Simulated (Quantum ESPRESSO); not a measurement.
## Band extrema and thermoelectric coefficients of LaScSe3 (invented, perovskite type)

Wanted: the gap, valleys, effective masses and constant-relaxation-time transport of LaScSe3 (invented, perovskite type).

Main program and level: Quantum ESPRESSO 7.5; DFT PBE, scalar-relativistic, plane waves, GBRV ultrasoft pseudopotentials.

**1. The starting structure**

Symmetry: Pm-3m, No. 221, cubic system. The conventional cell has a = 5.450 Å, b = 5.450 Å, c = 5.450 Å, α = 90.00°, β = 90.00°, γ = 90.00°. Nearest to La lie 12 Se at 3.85 Å. Nearest to Sc lie 6 Se at 2.73 Å. Nearest to Se lie 2 Sc at 2.73 Å and 4 La at 3.85 Å. Farther neighbours and most contacts between anions are not listed.

**2. A first look on a coarse mesh**

A cheap first run: it tells metal from semiconductor and sets the mesh and the occupations of what follows.

File probe.in:

```
 &control
    calculation='scf',
    prefix='x',
    outdir='./tmp',
    pseudo_dir='./pseudo',
    tprnfor=.true.,
    tstress=.true.,
    verbosity='high',
 /
 &system
    ibrav=0,
    nat=5,
    ntyp=3,
    ecutwfc=40.0,
    ecutrho=240.0,
    occupations='smearing',
    smearing='gaussian',
    degauss=0.01,
 /
 &electrons
    conv_thr=1.0d-07,
    mixing_beta=0.7,
    electron_maxstep=100,
 /
ATOMIC_SPECIES
 La    138.9055  La.upf
 Sc     44.9559  Sc.upf
 Se     78.9710  Se.upf
CELL_PARAMETERS angstrom
     5.450000000    0.000000000    0.000000000
     0.000000000    5.450000000    0.000000000
     0.000000000    0.000000000    5.450000000
ATOMIC_POSITIONS crystal
 La     0.000000000   0.000000000   0.000000000
 Sc     0.500000000   0.500000000   0.500000000
 Se     0.500000000   0.500000000   0.000000000
 Se     0.500000000   0.000000000   0.500000000
 Se     0.000000000   0.500000000   0.500000000
K_POINTS automatic
 4 4 4 0 0 0
```

Started as:

```
$ OMP_NUM_THREADS=1 mpirun -n 4 pw.x -nk 4 -in probe.in > probe.out
```

What it wrote:

```text
Program PWSCF v.7.5

     This program is part of the open-source Quantum ESPRESSO suite
     for quantum simulation of materials; please cite
         "P. Giannozzi et al., J. Phys.:Condens. Matter 21 395502 (2009);
         "P. Giannozzi et al., J. Phys.:Condens. Matter 29 465901 (2017);
         "P. Giannozzi et al., J. Chem. Phys. 152 154105 (2020);
     in publications or presentations arising from this work. More details at

     Message from routine setup:
     using ibrav=0 with symmetry is DISCOURAGED, use correct ibrav instead

     G-vector sticks info
     --------------------
     sticks:   dense  smooth     PW     G-vecs:    dense   smooth      PW
     Sum        2025    1353    401                68507    37385    6031

     Using Slab Decomposition

     bravais-lattice index     =            0
     lattice parameter (alat)  =      10.2990  a.u.
     unit-cell volume          =    1092.4111 (a.u.)^3
     number of atoms/cell      =            5
     number of atomic types    =            3
     number of electrons       =        40.00
     number of Kohn-Sham states=           24
     kinetic-energy cutoff     =      40.0000  Ry
     charge density cutoff     =     240.0000  Ry
     scf convergence threshold =      1.0E-07
     mixing beta               =       0.7000
     number of iterations used =            8  plain     mixing
     Exchange-correlation= SLA  PW   PBE  PBE
                           (   1   4   3   4   0   0   0)

     celldm(1)=  10.299007  celldm(2)=   0.000000  celldm(3)=   0.000000
     celldm(4)=   0.000000  celldm(5)=   0.000000  celldm(6)=   0.000000

     crystal axes: (cart. coord. in units of alat)
               a(1) = (   1.000000   0.000000   0.000000 )
               a(2) = (   0.000000   1.000000   0.000000 )
               a(3) = (   0.000000   0.000000   1.000000 )

     reciprocal axes: (cart. coord. in units 2 pi/alat)
               b(1) = (  1.000000  0.000000  0.000000 )
               b(2) = (  0.000000  1.000000  0.000000 )
               b(3) = (  0.000000  0.000000  1.000000 )

     PseudoPot. # 1 for La read from file:
     ./pseudo/La.upf
     Pseudo is Ultrasoft + core correction, Zval = 11.0
     Using radial grid of  995 points,  8 beta functions with:
                l(1) =   0
                l(2) =   0
                l(3) =   1
                l(4) =   1
                l(5) =   2
                l(6) =   2
                l(7) =   3
                l(8) =   3
     Q(r) pseudized with  8 coefficients,  rinner =    1.700   1.700   1.700
                                                       1.700   1.700   1.700
                                                       1.700

     PseudoPot. # 2 for Sc read from file:
     ./pseudo/Sc.upf
     Pseudo is Ultrasoft + core correction, Zval = 11.0
     Using radial grid of  849 points,  6 beta functions with:
                l(1) =   0
                l(2) =   0
                l(3) =   1
                l(4) =   1
                l(5) =   2
                l(6) =   2
     Q(r) pseudized with  6 coefficients,  rinner =    1.200   1.200   1.200
                                                       1.200   1.200

     PseudoPot. # 3 for Se read from file:
     ./pseudo/Se.upf
     Pseudo is Ultrasoft + core correction, Zval =  6.0
     Using radial grid of  877 points,  6 beta functions with:
                l(1) =   0
                l(2) =   0
                l(3) =   1
                l(4) =   1
                l(5) =   2
                l(6) =   2
     Q(r) pseudized with  8 coefficients,  rinner =    1.300   1.300   1.300
                                                       1.300   1.300

     atomic species   valence    mass     pseudopotential
     La               11.00   138.90550     La( 1.00)
     Sc               11.00    44.95590     Sc( 1.00)
     Se                6.00    78.97100     Se( 1.00)

     48 Sym. Ops., with inversion, found

                                    s                        frac. trans.

      isym =  1     identity

 cryst.   s( 1) = (     1          0          0      )
                  (     0          1          0      )
                  (     0          0          1      )

 cart.    s( 1) = (  1.0000000  0.0000000  0.0000000 )
                  (  0.0000000  1.0000000  0.0000000 )
                  (  0.0000000  0.0000000  1.0000000 )

      isym =  2     180 deg rotation - cart. axis [0,0,1]

 cryst.   s( 2) = (    -1          0          0      )
                  (     0         -1          0      )
                  (     0          0          1      )

 cart.    s( 2) = ( -1.0000000  0.0000000  0.0000000 )
                  (  0.0000000 -1.0000000  0.0000000 )
                  (  0.0000000  0.0000000  1.0000000 )

      isym =  3     180 deg rotation - cart. axis [0,1,0]

 cryst.   s( 3) = (    -1          0          0      )
                  (     0          1          0      )
                  (     0          0         -1      )

 cart.    s( 3) = ( -1.0000000  0.0000000  0.0000000 )
                  (  0.0000000  1.0000000  0.0000000 )
                  (  0.0000000  0.0000000 -1.0000000 )

      isym =  4     180 deg rotation - cart. axis [1,0,0]

 cryst.   s( 4) = (     1          0          0      )
                  (     0         -1          0      )
                  (     0          0         -1      )

 cart.    s( 4) = (  1.0000000  0.0000000  0.0000000 )
                  (  0.0000000 -1.0000000  0.0000000 )
                  (  0.0000000  0.0000000 -1.0000000 )

      isym =  5     180 deg rotation - cart. axis [1,1,0]

 cryst.   s( 5) = (     0          1          0      )
[...]
cart.    s( 5) = (  0.0000000  1.0000000  0.0000000 )
[...]
isym =  6     180 deg rotation - cart. axis [1,-1,0]

 cryst.   s( 6) = (     0         -1          0      )
[...]
cart.    s( 6) = (  0.0000000 -1.0000000  0.0000000 )
[...]
isym =  7      90 deg rotation - cart. axis [0,0,-1]

 cryst.   s( 7) = (     0         -1          0      )
[...]
cart.    s( 7) = (  0.0000000  1.0000000  0.0000000 )
[...]
isym =  8      90 deg rotation - cart. axis [0,0,1]

 cryst.   s( 8) = (     0          1          0      )
[...]
cart.    s( 8) = (  0.0000000 -1.0000000  0.0000000 )
[...]
isym =  9     180 deg rotation - cart. axis [1,0,1]

 cryst.   s( 9) = (     0          0          1      )
[...]
-6.3152  -5.6379  -5.5676   2.8637   3.0528   3.0528   4.4549   4.4602
     4.4602   4.4742   5.3934   5.3934   6.5516   6.5672   6.5815   6.5925

     occupation numbers
     1.0000   1.0000   1.0000   1.0000   1.0000   1.0000   1.0000   1.0000
     1.0000   1.0000   1.0000   1.0000   1.0000   1.0000   1.0000   1.0000
     1.0000   1.0000   1.0000   1.0000   0.0000   0.0000   0.0000   0.0000

          k = 0.0000 0.0000-0.5000 (  4700 PWs)   bands (ev):

   -43.9424 -28.6372 -22.5383 -22.5358 -22.5358 -12.0994 -12.0798 -12.0798
    -6.1334  -5.7528  -5.5595   2.9518   3.1718   3.1718   3.5395   4.0894
     4.0894   4.1490   5.2300   5.2300   6.5341   6.5515   6.5749   6.5756

     occupation numbers
     1.0000   1.0000   1.0000   1.0000   1.0000   1.0000   1.0000   1.0000
[...]
k = 0.0000 0.2500 0.2500 (  4665 PWs)   bands (ev):

[...]
occupation numbers
[...]
k = 0.0000 0.2500-0.5000 (  4670 PWs)   bands (ev):

[...]
occupation numbers
[...]
k = 0.0000-0.5000-0.5000 (  4636 PWs)   bands (ev):

[...]
occupation numbers
[...]
k = 0.2500 0.2500 0.2500 (  4680 PWs)   bands (ev):

[...]
occupation numbers
[...]
k = 0.2500 0.2500-0.5000 (  4676 PWs)   bands (ev):

[...]
occupation numbers
[...]
k = 0.2500-0.5000-0.5000 (  4640 PWs)   bands (ev):

[...]
occupation numbers
[...]
1.0000   1.0000   1.0000   1.0000   1.0000   1.0000   1.0000   1.0000
     1.0000   1.0000   1.0000   0.9998   0.0000   0.0000   0.0000   0.0000

          k =-0.5000-0.5000-0.5000 (  4680 PWs)   bands (ev):

   -43.9424 -28.6366 -22.5380 -22.5380 -22.5380 -12.0915 -12.0915 -12.0915
    -5.7164  -5.7164  -5.7164   1.5703   2.8573   2.8573   2.8573   3.6920
     3.6920   5.8681   5.8681   5.8681   6.5663   6.5663   6.5663   6.6095

     occupation numbers
     1.0000   1.0000   1.0000   1.0000   1.0000   1.0000   1.0000   1.0000
     1.0000   1.0000   1.0000   1.0000   1.0000   1.0000   1.0000   1.0000
     1.0000   0.9992   0.9992   0.9992   0.0000   0.0000   0.0000   0.0000

     the Fermi energy is     6.1704 ev

!    total energy              =    -328.19804719 Ry
     estimated scf accuracy    <          5.2E-09 Ry
     smearing contrib. (-TS)   =      -0.00000697 Ry
     internal energy E=F+TS    =    -328.19804022 Ry

     The total energy is F=E-TS. E is the sum of the following terms:
     one-electron contribution =     -70.17498633 Ry
     hartree contribution      =      46.96311162 Ry
     xc contribution           =    -151.41651218 Ry
     ewald contribution        =    -153.56965332 Ry

     convergence has been achieved in  35 iterations

     negative rho (up, down):  4.152E-02 0.000E+00

     Forces acting on atoms (cartesian axes, Ry/au):

     atom    1 type  1   force =     0.00000000    0.00000000    0.00000000
     atom    2 type  2   force =     0.00000000    0.00000000    0.00000000
     atom    3 type  3   force =     0.00000000    0.00000000    0.00000000
     atom    4 type  3   force =     0.00000000    0.00000000    0.00000000
     atom    5 type  3   force =     0.00000000    0.00000000    0.00000000
     The non-local contrib.  to forces
     atom    1 type  1   force =     0.00000000    0.00000000    0.00000000
     atom    2 type  2   force =     0.00000000    0.00000000    0.00000000
     atom    3 type  3   force =     0.00000000    0.00000000    0.00000000
     atom    4 type  3   force =     0.00000000    0.00000000    0.00000000
     atom    5 type  3   force =     0.00000000    0.00000000    0.00000000
     The ionic contribution  to forces
     atom    1 type  1   force =    -0.00000000   -0.00000000   -0.00000000
     atom    2 type  2   force =     0.00000000    0.00000000    0.00000000
     atom    3 type  3   force =     0.00000000    0.00000000   -0.00000000
     atom    4 type  3   force =     0.00000000   -0.00000000    0.00000000
     atom    5 type  3   force =    -0.00000000    0.00000000    0.00000000
     The local contribution  to forces
     atom    1 type  1   force =     0.00000000    0.00000000    0.00000000
[...]
The core correction contribution to forces
[...]
The Hubbard contrib.    to forces
[...]
atom    3 type  3   force =     0.00000000    0.00000000    0.00000000
     atom    4 type  3   force =     0.00000000    0.00000000    0.00000000
     atom    5 type  3   force =     0.00000000    0.00000000    0.00000000
     The SCF correction term to forces
     atom    1 type  1   force =    -0.00000000   -0.00000000    0.00000000
     atom    2 type  2   force =    -0.00000000   -0.00000000   -0.00000000
     atom    3 type  3   force =    -0.00000000   -0.00000000    0.00000000
     atom    4 type  3   force =    -0.00000000   -0.00000000   -0.00000000
     atom    5 type  3   force =     0.00000000    0.00000000   -0.00000000

     Total force =     0.000000     Total SCF correction =     0.000000

     Computing stress (Cartesian axis) and pressure

     negative rho (up, down):  4.152E-02 0.000E+00
          total   stress  (Ry/bohr**3)                   (kbar)     P=      -79.32
  -0.00053922   0.00000000   0.00000000          -79.32        0.00        0.00
   0.00000000  -0.00053922   0.00000000            0.00      -79.32        0.00
   0.00000000   0.00000000  -0.00053922            0.00        0.00      -79.32

     kinetic stress (kbar)   4314.15      0.00      0.00
                                0.00   4314.15      0.00
                                0.00      0.00   4314.15

     local   stress (kbar)   -698.59      0.00     -0.00
                                0.00   -698.59     -0.00
                               -0.00     -0.00   -698.59

     nonloc. stress (kbar)   3144.07      0.00      0.00
                                0.00   3144.07      0.00
                                0.00      0.00   3144.07

     hartree stress (kbar)   2108.03     -0.00      0.00
                               -0.00   2108.03     -0.00
                                0.00     -0.00   2108.03

     exc-cor stress (kbar)  13793.70      0.00      0.00
                                0.00  13793.70     -0.00
                                0.00     -0.00  13793.70

     corecor stress (kbar) -15847.42      0.00      0.00
                                0.00 -15847.42     -0.00
                                0.00     -0.00 -15847.42

     ewald   stress (kbar)  -6893.28      0.00      0.00
                                0.00  -6893.28      0.00
                                0.00      0.00  -6893.28

     hubbard stress (kbar)      0.00      0.00      0.00
                                0.00      0.00      0.00
[...]
DFT-D   stress (kbar)      0.00      0.00      0.00
[...]
XDM     stress (kbar)      0.00      0.00      0.00
[...]
dft-nl  stress (kbar)      0.00      0.00      0.00
                                0.00      0.00      0.00
                                0.00      0.00      0.00

     TS-vdW  stress (kbar)      0.00      0.00      0.00
                                0.00      0.00      0.00
                                0.00      0.00      0.00

     MDB     stress (kbar)      0.00      0.00      0.00
                                0.00      0.00      0.00
                                0.00      0.00      0.00

     3D-RISM stress (kbar)      0.00      0.00      0.00
                                0.00      0.00      0.00
                                0.00      0.00      0.00

     Writing all to output data dir ./tmp/x.save/ :
     XML data file, charge density, pseudopotentials, collected wavefunctions

   JOB DONE.
```

The job ended after 46 s (4 MPI ranks of Intel Xeon Platinum 8488C (Sapphire Rapids), shared host; peak memory 0.27 GiB).

A gap read on the k-mesh alone can miss the band edges.

This step gave:

* free energy: -4465.3619 eV
* energy per atom: -893.0724 eV
* volume per atom: 32.38 Å³
* pressure: -7.932 GPa
* gap on the ground-state mesh: 0.6660 eV

The cell starts stretched (-7.9 GPa), and the mesh shows a gap of 0.67 eV.

[end of part 1 of 6]

[Launcher and loader lines and one remark on files are left out of these logs.]

[Logs are printed without paths, hosts, clocks, repeated set-up lines and the standing remarks that a program may print on its own settings, such as how far it seeks lower states.]

[Hosts, paths, dates, database ids (printed as entryN), source tags and the programs' standing remarks are cut or masked in the printed files.]
